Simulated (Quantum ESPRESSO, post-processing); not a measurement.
# 1T-ZrS2, 2 layers, AA stacking: a series in biaxial strain, part 7 of 7

What law, if any, do the results for 1T-ZrS2, 2 layers, AA stacking follow against biaxial strain?

Quantum ESPRESSO 7.5; plane-wave DFT, PBE, GBRV ultrasoft pseudopotentials.

So far. Step 9 (Relaxing the ions, 3 %): The relaxation lowers the energy by 9 meV an atom.

## (11) Relaxation with pw.x, 4 %

Level of this step: plane-wave DFT, PBE-D3(BJ), GBRV ultrasoft pseudopotentials (Quantum ESPRESSO 7.5).

The input, m8.relax.in:

```
&control
  prefix = 'm8.relax'
  outdir = './out'
  pseudo_dir = './pseudo'
  nstep = 40
  forc_conv_thr = 0.0003
  calculation = 'relax'
  tstress = .true.
/
&system
  ibrav = 0
  nat = 6
  ntyp = 2
  ecutwfc = 50
  ecutrho = 250
  vdw_corr = 'grimme-d3'
  dftd3_version = 4
  occupations = 'smearing'
  smearing = 'fd'
  degauss = 0.002
/
&electrons
  conv_thr = 1e-09
  mixing_beta = 0.4
  electron_maxstep = 120
  mixing_mode = 'plain'
/
&ions
/
ATOMIC_SPECIES
  S   32.0600  s_pbe_v1.4.uspp.F.UPF
  Zr  91.2240  zr_pbe_v1.uspp.F.UPF
CELL_PARAMETERS angstrom
  3.78916526976000 0.00000000000000 0.00000000000000
  -1.89458263488000 3.28151338320000 0.00000000000000
  0.00000000000000 0.00000000000000 24.50160826000000
ATOMIC_POSITIONS crystal
  S   0.666666666700 0.333333333300 0.322808680200
  Zr  0.000000000000 0.000000000000 0.382400058200
  S   0.333333333300 0.666666666700 0.441873952800
  S   0.666666666700 0.333333333300 0.558126047200
  Zr  0.000000000000 0.000000000000 0.617599941800
  S   0.333333333300 0.666666666700 0.677191319800
K_POINTS automatic
  12 12 1 0 0 0
```

Launch:

```console
OMP_NUM_THREADS=1 mpirun -n 4 pw.x -nk 4 -in m8.relax.in > m8.relax.out
```

The program printed:

```text
[banner, memory and clock lines left out]
Program PWSCF v.7.5 starts
[...]
Message from routine setup:
[...]
number of electrons       =        48.00
     number of Kohn-Sham states=           29
     kinetic-energy cutoff     =      50.0000  Ry
     charge density cutoff     =     250.0000  Ry
[...]
number of k points=    19  Fermi-Dirac smearing, width (Ry)=  0.0020
[...]
Dense  grid:   136913 G-vectors     FFT dimensions: (  40,  40, 240)
[...]
negative rho (up, down):  1.244E-01 0.000E+00
     Starting wfcs are   42 randomized atomic wfcs
[...]
negative rho (up, down):  1.264E-01 0.000E+00
[...]
estimated scf accuracy    <       0.52223719 Ry
[...]
negative rho (up, down):  1.274E-01 0.000E+00
[...]
estimated scf accuracy    <       0.21766436 Ry
[...]
negative rho (up, down):  1.291E-01 0.000E+00
[...]
estimated scf accuracy    <       0.01858277 Ry
[...]
negative rho (up, down):  1.293E-01 0.000E+00
[...]
estimated scf accuracy    <       0.02020569 Ry
[...]
negative rho (up, down):  1.299E-01 0.000E+00
[...]
estimated scf accuracy    <       0.00573127 Ry
[...]
negative rho (up, down):  1.302E-01 0.000E+00
[...]
estimated scf accuracy    <       0.01029135 Ry
[...]
negative rho (up, down):  1.301E-01 0.000E+00
[...]
estimated scf accuracy    <       0.00008634 Ry
[...]
negative rho (up, down):  1.301E-01 0.000E+00
[...]
estimated scf accuracy    <       0.00009217 Ry
[...]
negative rho (up, down):  1.301E-01 0.000E+00
[...]
estimated scf accuracy    <       0.00002278 Ry
[...]
negative rho (up, down):  1.301E-01 0.000E+00
[...]
estimated scf accuracy    <       0.00000012 Ry
[...]
negative rho (up, down):  1.301E-01 0.000E+00
[...]
estimated scf accuracy    <       0.00000039 Ry
[...]
negative rho (up, down):  1.301E-01 0.000E+00
[...]
estimated scf accuracy    <       0.00000006 Ry
[...]
negative rho (up, down):  1.301E-01 0.000E+00
[...]
estimated scf accuracy    <          7.0E-09 Ry
[...]
negative rho (up, down):  1.301E-01 0.000E+00
[...]
estimated scf accuracy    <       0.00000002 Ry
[...]
negative rho (up, down):  1.301E-01 0.000E+00
[...]
the Fermi energy is     0.1780 ev
!    total energy              =    -295.49004999 Ry
     estimated scf accuracy    <          2.9E-10 Ry
     smearing contrib. (-TS)   =      -0.00000000 Ry
     internal energy E=F+TS    =    -295.49004999 Ry
[...]
one-electron contribution =   -1672.79652533 Ry
     hartree contribution      =     839.71992540 Ry
     xc contribution           =     -69.09200367 Ry
     ewald contribution        =     606.79677881 Ry
[...]
convergence has been achieved in  15 iterations
     negative rho (up, down):  1.301E-01 0.000E+00
[...]
Total force =     0.052576     Total SCF correction =     0.000037
[...]
negative rho (up, down):  1.301E-01 0.000E+00
[...]
negative rho (up, down):  1.301E-01 0.000E+00
[...]
negative rho (up, down):  1.301E-01 0.000E+00
[...]
estimated scf accuracy    <       0.00018202 Ry
[...]
negative rho (up, down):  1.301E-01 0.000E+00
[...]
estimated scf accuracy    <       0.00006575 Ry
[...]
negative rho (up, down):  1.301E-01 0.000E+00
[...]
estimated scf accuracy    <       0.00000838 Ry
[...]
negative rho (up, down):  1.301E-01 0.000E+00
[...]
estimated scf accuracy    <       0.00000265 Ry
[...]
negative rho (up, down):  1.301E-01 0.000E+00
[...]
estimated scf accuracy    <       0.00000082 Ry
[...]
negative rho (up, down):  1.301E-01 0.000E+00
[...]
estimated scf accuracy    <       0.00000016 Ry
[...]
negative rho (up, down):  1.301E-01 0.000E+00
[...]
estimated scf accuracy    <       0.00000002 Ry
[...]
negative rho (up, down):  1.301E-01 0.000E+00
[...]
estimated scf accuracy    <       0.00000001 Ry
[...]
negative rho (up, down):  1.301E-01 0.000E+00
[...]
the Fermi energy is     0.1668 ev
!    total energy              =    -295.49253925 Ry
     estimated scf accuracy    <          4.1E-11 Ry
     smearing contrib. (-TS)   =      -0.00000000 Ry
     internal energy E=F+TS    =    -295.49253925 Ry
[...]
one-electron contribution =   -1676.47716733 Ry
     hartree contribution      =     841.57377135 Ry
     xc contribution           =     -69.11910824 Ry
     ewald contribution        =     608.64830900 Ry
[...]
convergence has been achieved in   9 iterations
     negative rho (up, down):  1.301E-01 0.000E+00
[...]
Total force =     0.042116     Total SCF correction =     0.000019
[...]
negative rho (up, down):  1.301E-01 0.000E+00
[...]
WARNING: bfgs curvature condition failed, Theta= 0.999
[...]
negative rho (up, down):  1.301E-01 0.000E+00
[...]
negative rho (up, down):  1.301E-01 0.000E+00
[...]
estimated scf accuracy    <       0.00022365 Ry
[...]
negative rho (up, down):  1.301E-01 0.000E+00
[...]
estimated scf accuracy    <       0.00007667 Ry
[...]
negative rho (up, down):  1.301E-01 0.000E+00
[...]
estimated scf accuracy    <       0.00000900 Ry
[...]
negative rho (up, down):  1.301E-01 0.000E+00
[...]
estimated scf accuracy    <       0.00000376 Ry
[...]
negative rho (up, down):  1.302E-01 0.000E+00
[...]
estimated scf accuracy    <       0.00000129 Ry
[...]
negative rho (up, down):  1.302E-01 0.000E+00
[...]
estimated scf accuracy    <       0.00000033 Ry
[...]
negative rho (up, down):  1.302E-01 0.000E+00
[...]
estimated scf accuracy    <       0.00000001 Ry
[...]
negative rho (up, down):  1.302E-01 0.000E+00
[...]
estimated scf accuracy    <       0.00000002 Ry
[...]
negative rho (up, down):  1.302E-01 0.000E+00
[...]
estimated scf accuracy    <          2.9E-10 Ry
[...]
negative rho (up, down):  1.302E-01 0.000E+00
[...]
estimated scf accuracy    <          2.9E-10 Ry
[...]
negative rho (up, down):  1.302E-01 0.000E+00
[...]
the Fermi energy is     0.1593 ev
!    total energy              =    -295.49462870 Ry
     estimated scf accuracy    <          7.8E-11 Ry
     smearing contrib. (-TS)   =      -0.00000000 Ry
     internal energy E=F+TS    =    -295.49462870 Ry
[...]
one-electron contribution =   -1680.57263606 Ry
     hartree contribution      =     843.63688633 Ry
     xc contribution           =     -69.14903266 Ry
     ewald contribution        =     610.70862877 Ry
[...]
negative rho (up, down):  1.301E-01 0.000E+00
[...]
estimated scf accuracy    <       0.00000215 Ry
[...]
negative rho (up, down):  1.301E-01 0.000E+00
[...]
estimated scf accuracy    <       0.00000103 Ry
[...]
negative rho (up, down):  1.301E-01 0.000E+00
[...]
estimated scf accuracy    <          8.3E-09 Ry
[...]
negative rho (up, down):  1.301E-01 0.000E+00
[...]
estimated scf accuracy    <       0.00000004 Ry
[...]
negative rho (up, down):  1.301E-01 0.000E+00
[...]
estimated scf accuracy    <          3.6E-09 Ry
[...]
negative rho (up, down):  1.301E-01 0.000E+00
[...]
estimated scf accuracy    <          2.5E-10 Ry
[...]
negative rho (up, down):  1.301E-01 0.000E+00
[...]
the Fermi energy is     0.1979 ev
!    total energy              =    -295.49691765 Ry
     estimated scf accuracy    <          1.0E-10 Ry
     smearing contrib. (-TS)   =      -0.00000000 Ry
     internal energy E=F+TS    =    -295.49691765 Ry
[...]
one-electron contribution =   -1691.66821319 Ry
     hartree contribution      =     849.22752079 Ry
     xc contribution           =     -69.22843733 Ry
     ewald contribution        =     616.29103729 Ry
[...]
convergence has been achieved in  11 iterations
     negative rho (up, down):  1.301E-01 0.000E+00
[...]
Total force =     0.001303     Total SCF correction =     0.000030
[...]
negative rho (up, down):  1.301E-01 0.000E+00
[...]
negative rho (up, down):  1.300E-01 0.000E+00
[...]
negative rho (up, down):  1.300E-01 0.000E+00
[...]
estimated scf accuracy    <       0.00000006 Ry
[...]
negative rho (up, down):  1.300E-01 0.000E+00
[...]
estimated scf accuracy    <       0.00000002 Ry
[...]
negative rho (up, down):  1.300E-01 0.000E+00
[...]
estimated scf accuracy    <          5.1E-09 Ry
[...]
negative rho (up, down):  1.300E-01 0.000E+00
[...]
estimated scf accuracy    <          4.9E-09 Ry
[...]
negative rho (up, down):  1.300E-01 0.000E+00
[...]
estimated scf accuracy    <          4.2E-10 Ry
[...]
negative rho (up, down):  1.300E-01 0.000E+00
[...]
estimated scf accuracy    <          2.5E-10 Ry
[...]
negative rho (up, down):  1.300E-01 0.000E+00
[...]
estimated scf accuracy    <          2.2E-11 Ry
[...]
negative rho (up, down):  1.300E-01 0.000E+00
[...]
the Fermi energy is     0.1976 ev
!    total energy              =    -295.49691936 Ry
     estimated scf accuracy    <          7.3E-12 Ry
     smearing contrib. (-TS)   =      -0.00000000 Ry
     internal energy E=F+TS    =    -295.49691936 Ry
[...]
one-electron contribution =   -1691.79878273 Ry
     hartree contribution      =     849.29256675 Ry
     xc contribution           =     -69.22807336 Ry
     ewald contribution        =     616.35620068 Ry
[...]
convergence has been achieved in   8 iterations
     negative rho (up, down):  1.300E-01 0.000E+00
[...]
Total force =     0.001280     Total SCF correction =     0.000006
[...]
negative rho (up, down):  1.300E-01 0.000E+00
[...]
WARNING: bfgs curvature condition failed, Theta= 0.860
[...]
negative rho (up, down):  1.300E-01 0.000E+00
[...]
negative rho (up, down):  1.300E-01 0.000E+00
[...]
estimated scf accuracy    <       0.00000007 Ry
[...]
negative rho (up, down):  1.300E-01 0.000E+00
[...]
estimated scf accuracy    <       0.00000008 Ry
[...]
negative rho (up, down):  1.300E-01 0.000E+00
[...]
estimated scf accuracy    <       0.00000001 Ry
[...]
negative rho (up, down):  1.300E-01 0.000E+00
[...]
estimated scf accuracy    <          3.5E-09 Ry
[...]
negative rho (up, down):  1.300E-01 0.000E+00
[...]
estimated scf accuracy    <          1.3E-09 Ry
[...]
negative rho (up, down):  1.300E-01 0.000E+00
[...]
estimated scf accuracy    <          6.4E-11 Ry
[...]
negative rho (up, down):  1.300E-01 0.000E+00
[...]
estimated scf accuracy    <          2.2E-10 Ry
[...]
negative rho (up, down):  1.300E-01 0.000E+00
[...]
estimated scf accuracy    <          3.8E-11 Ry
[...]
negative rho (up, down):  1.300E-01 0.000E+00
[...]
the Fermi energy is     0.1973 ev
!    total energy              =    -295.49692156 Ry
     estimated scf accuracy    <          2.7E-12 Ry
     smearing contrib. (-TS)   =      -0.00000000 Ry
     internal energy E=F+TS    =    -295.49692156 Ry
[...]
one-electron contribution =   -1692.01184054 Ry
     hartree contribution      =     849.39880308 Ry
     xc contribution           =     -69.22783075 Ry
     ewald contribution        =     616.46278594 Ry
[...]
convergence has been achieved in   9 iterations
     negative rho (up, down):  1.300E-01 0.000E+00
[...]
Total force =     0.001269     Total SCF correction =     0.000008
[...]
negative rho (up, down):  1.300E-01 0.000E+00
[...]
the Fermi energy is     0.1964 ev
!    total energy              =    -295.49695246 Ry
     estimated scf accuracy    <          9.1E-12 Ry
     smearing contrib. (-TS)   =      -0.00000000 Ry
     internal energy E=F+TS    =    -295.49695246 Ry
[...]
one-electron contribution =   -1695.63312894 Ry
     hartree contribution      =     851.20798374 Ry
     xc contribution           =     -69.22742303 Ry
     ewald contribution        =     618.27459790 Ry
[...]
convergence has been achieved in   9 iterations
     negative rho (up, down):  1.287E-01 0.000E+00
[...]
Total force =     0.001282     Total SCF correction =     0.000008
[...]
negative rho (up, down):  1.287E-01 0.000E+00
[...]
negative rho (up, down):  1.277E-01 0.000E+00
[...]
negative rho (up, down):  1.277E-01 0.000E+00
[...]
estimated scf accuracy    <       0.00000801 Ry
[...]
negative rho (up, down):  1.277E-01 0.000E+00
[...]
estimated scf accuracy    <       0.00000995 Ry
[...]
negative rho (up, down):  1.277E-01 0.000E+00
[...]
estimated scf accuracy    <       0.00000117 Ry
[...]
negative rho (up, down):  1.277E-01 0.000E+00
[...]
estimated scf accuracy    <       0.00000024 Ry
[...]
negative rho (up, down):  1.277E-01 0.000E+00
[...]
estimated scf accuracy    <          5.0E-09 Ry
[...]
negative rho (up, down):  1.277E-01 0.000E+00
[...]
estimated scf accuracy    <       0.00000002 Ry
[...]
negative rho (up, down):  1.277E-01 0.000E+00
[...]
estimated scf accuracy    <          2.0E-09 Ry
[...]
negative rho (up, down):  1.277E-01 0.000E+00
[...]
estimated scf accuracy    <          5.2E-11 Ry
[...]
negative rho (up, down):  1.277E-01 0.000E+00
[...]
estimated scf accuracy    <          1.9E-10 Ry
[...]
negative rho (up, down):  1.277E-01 0.000E+00
[...]
estimated scf accuracy    <          2.5E-11 Ry
[...]
negative rho (up, down):  1.277E-01 0.000E+00
[...]
the Fermi energy is     0.1961 ev
!    total energy              =    -295.49697070 Ry
     estimated scf accuracy    <          4.9E-12 Ry
     smearing contrib. (-TS)   =      -0.00000000 Ry
     internal energy E=F+TS    =    -295.49697070 Ry
[...]
one-electron contribution =   -1698.01541426 Ry
     hartree contribution      =     852.39873853 Ry
     xc contribution           =     -69.22760605 Ry
     ewald contribution        =     619.46638713 Ry
[...]
convergence has been achieved in  11 iterations
     negative rho (up, down):  1.277E-01 0.000E+00
[...]
Total force =     0.001296     Total SCF correction =     0.000012
[...]
negative rho (up, down):  1.277E-01 0.000E+00
[...]
negative rho (up, down):  1.270E-01 0.000E+00
[...]
negative rho (up, down):  1.270E-01 0.000E+00
[...]
estimated scf accuracy    <       0.00001886 Ry
[...]
negative rho (up, down):  1.269E-01 0.000E+00
[...]
estimated scf accuracy    <       0.00002435 Ry
[...]
negative rho (up, down):  1.269E-01 0.000E+00
[...]
estimated scf accuracy    <       0.00000251 Ry
[...]
```

Run time: 17 min. Hardware: 4 MPI ranks of Arm Neoverse V1, shared host; peak memory 1.1 GiB.

The steps of the relaxation:

```csv
step,energy less that of the first step (eV),largest force (eV/Å)
1,0.0000,0.6773
2,-0.0339,0.5457
3,-0.0623,0.3997
4,-0.0878,0.1785
5,-0.0934,0.0154
6,-0.0935,0.0143
7,-0.0935,0.0141
8,-0.0935,0.0157
9,-0.0936,0.0174
10,-0.0937,0.0191
11,-0.0939,0.0208
12,-0.0942,0.0223
13,-0.0945,0.0234
14,-0.0949,0.0236
15,-0.0954,0.0217
16,-0.0956,0.0140
17,-0.0957,0.0109
18,-0.0957,0.0038
```

The atoms that moved most (Å):

```csv
atom,dx,dy,dz,length
S1,0.000,0.000,0.122,0.122
S6,0.000,0.000,-0.122,0.122
Zr5,0.000,0.000,-0.052,0.052
Zr2,0.000,0.000,0.052,0.052
S3,0.000,0.000,-0.018,0.018
S4,0.000,0.000,0.018,0.018
```

The relaxation lowers the energy by 16 meV an atom.

Numbers from this step:

| Property | Result |
| --- | --- |
| free energy | -4020.4426 eV |
| Fermi energy | 0.1987 eV |

## (12) SCF with pw.x, 4 %

Level of this step: plane-wave DFT, PBE, GBRV ultrasoft pseudopotentials (Quantum ESPRESSO 7.5).

The input, m8.scf.in:

```
&control
  prefix = 'm8.scf'
  outdir = './out'
  pseudo_dir = './pseudo'
  calculation = 'scf'
  tprnfor = .true.
/
&system
  ibrav = 0
  nat = 6
  ntyp = 2
  ecutwfc = 40
  ecutrho = 200
  occupations = 'smearing'
  smearing = 'fd'
  degauss = 0.002
  nbnd = 28
/
&electrons
  conv_thr = 1e-09
  mixing_beta = 0.4
  electron_maxstep = 120
  mixing_mode = 'plain'
/
ATOMIC_SPECIES
  S   32.0600  s_pbe_v1.4.uspp.F.UPF
  Zr  91.2240  zr_pbe_v1.uspp.F.UPF
CELL_PARAMETERS angstrom
  3.78916526976000 0.00000000000000 0.00000000000000
  -1.89458263488000 3.28151338320000 0.00000000000000
  0.00000000000000 0.00000000000000 24.50160826000000
ATOMIC_POSITIONS crystal
  S   0.666666666700 0.333333333300 0.327786201600
  Zr  0.000000000000 0.000000000000 0.384514914000
  S   0.333333333300 0.666666666700 0.441134390000
  S   0.666666666700 0.333333333300 0.558865610000
  Zr  0.000000000000 0.000000000000 0.615485086000
  S   0.333333333300 0.666666666700 0.672213798400
K_POINTS automatic
  12 12 1 0 0 0
```

Launch:

```console
OMP_NUM_THREADS=1 mpirun -n 4 pw.x -nk 4 -in m8.scf.in > m8.scf.out
```

The program printed:

```text
[banner, memory and clock lines left out]
Program PWSCF v.7.5 starts
[...]
Message from routine setup:
[...]
number of electrons       =        48.00
     number of Kohn-Sham states=           28
     kinetic-energy cutoff     =      40.0000  Ry
     charge density cutoff     =     200.0000  Ry
[...]
number of k points=    19  Fermi-Dirac smearing, width (Ry)=  0.0020
[...]
Dense  grid:    98051 G-vectors     FFT dimensions: (  36,  36, 216)
[...]
negative rho (up, down):  1.197E-01 0.000E+00
     Starting wfcs are   42 randomized atomic wfcs
[...]
negative rho (up, down):  1.217E-01 0.000E+00
[...]
estimated scf accuracy    <       0.48957017 Ry
[...]
negative rho (up, down):  1.228E-01 0.000E+00
[...]
estimated scf accuracy    <       0.14325266 Ry
[...]
negative rho (up, down):  1.242E-01 0.000E+00
[...]
estimated scf accuracy    <       0.01331636 Ry
[...]
negative rho (up, down):  1.248E-01 0.000E+00
[...]
estimated scf accuracy    <       0.00844967 Ry
[...]
negative rho (up, down):  1.252E-01 0.000E+00
[...]
estimated scf accuracy    <       0.00524379 Ry
[...]
negative rho (up, down):  1.254E-01 0.000E+00
[...]
estimated scf accuracy    <       0.00467897 Ry
[...]
negative rho (up, down):  1.253E-01 0.000E+00
[...]
estimated scf accuracy    <       0.00002887 Ry
[...]
negative rho (up, down):  1.253E-01 0.000E+00
[...]
estimated scf accuracy    <       0.00005246 Ry
[...]
negative rho (up, down):  1.253E-01 0.000E+00
[...]
estimated scf accuracy    <       0.00001714 Ry
[...]
negative rho (up, down):  1.253E-01 0.000E+00
[...]
estimated scf accuracy    <       0.00000138 Ry
[...]
negative rho (up, down):  1.253E-01 0.000E+00
[...]
estimated scf accuracy    <       0.00000051 Ry
[...]
negative rho (up, down):  1.253E-01 0.000E+00
[...]
estimated scf accuracy    <          6.4E-09 Ry
[...]
negative rho (up, down):  1.253E-01 0.000E+00
[...]
estimated scf accuracy    <          1.0E-09 Ry
[...]
negative rho (up, down):  1.253E-01 0.000E+00
[...]
the Fermi energy is     0.2060 ev
!    total energy              =    -295.37676633 Ry
     estimated scf accuracy    <          2.9E-11 Ry
     smearing contrib. (-TS)   =      -0.00000000 Ry
     internal energy E=F+TS    =    -295.37676633 Ry
[...]
one-electron contribution =   -1725.56692248 Ry
     hartree contribution      =     866.17758150 Ry
     xc contribution           =     -69.23520215 Ry
     ewald contribution        =     633.24777681 Ry
     convergence has been achieved in  14 iterations
     negative rho (up, down):  1.253E-01 0.000E+00
[...]
Total force =     0.006272     Total SCF correction =     0.000012
[...]
```

The job ended after 45 s (4 MPI ranks; peak memory 0.76 GiB; 3 min of CPU time).

This step gave:

```
free energy                          : -4018.8056 eV
Fermi energy                         : 0.206 eV
valence top, on the run's zero       : -0.4230 eV
conduction bottom, on the run's zero : 0.9221 eV
gap by band count                    : 1.345 eV
```

## (13) The series side by side

The series in one table, energies over the lowest:

```csv
biaxial strain,energy (eV),gap along the path (eV),upper vacuum level over the valence top of the mesh (eV),lower vacuum level over that top (eV)
-4 %,0.2309,0.4502,6.052,6.052
-3 %,0.1272,0.6068,6.147,6.147
-2 %,0.0553,0.7532,6.234,6.234
-1 %,0.0137,0.8946,6.315,6.315
0 %,0.0000,1.025,6.387,6.387
1 %,0.0131,1.147,6.453,6.453
2 %,0.0512,1.261,6.512,6.512
3 %,0.1118,1.314,6.509,6.509
4 %,0.1948,1.345,6.484,6.484
```

## (14) By hand

A parabola through the energies within ±2 % has E = 133.10 eV × ε² -0.089 eV × ε; for the curvature, over A = 11.496 Å² this is 133.10 × 1/11.496 × 16.02 = 186 N/m.

## (15) Summary of results

| Quantity | Value |
| --- | --- |
| C11 + C12 | 186 N/m |
| gap along the path, at -4 % and at 4 % | 0.45, 1.34 eV |
| upper vacuum level over the valence top of the mesh, at -4 % and at 4 % | 6.05, 6.48 eV |
| lower vacuum level over that top, at -4 % and at 4 % | 6.05, 6.48 eV |

In words: The series holds 9 members; C11 + C12: 186 N/m (PBE, GBRV ultrasoft; energies at PBE-D3(BJ), GBRV ultrasoft). The energy is lowest near zero strain. From -4 % to 4 % the gap along the path rises from 0.45 to 1.34 eV. From -4 % to 4 % the upper vacuum level over the valence top of the mesh goes from 6.05 to 6.48 eV by way of 6.51 at 2 %. From -4 % to 4 % the lower vacuum level over that top goes from 6.05 to 6.48 eV by way of 6.51 at 2 %. Semilocal gaps are too small; the 1×1 cell can't ripple over many cells under compression as a free sheet would. No spin-orbit coupling.

[Logs are printed without paths, hosts, clocks, repeated set-up lines and the standing remarks that a program may print on its own settings, such as how far it seeks lower states.]

[Hosts, paths, dates, database ids (printed as entryN), source tags and the programs' standing remarks are cut or masked in the printed files.]

[Maps of the electrostatic potential energy from the unnamed code leave out the sawtooth potential of an applied field or a dipole correction, so their vacuum need not be flat; planar profiles and work functions include it.]
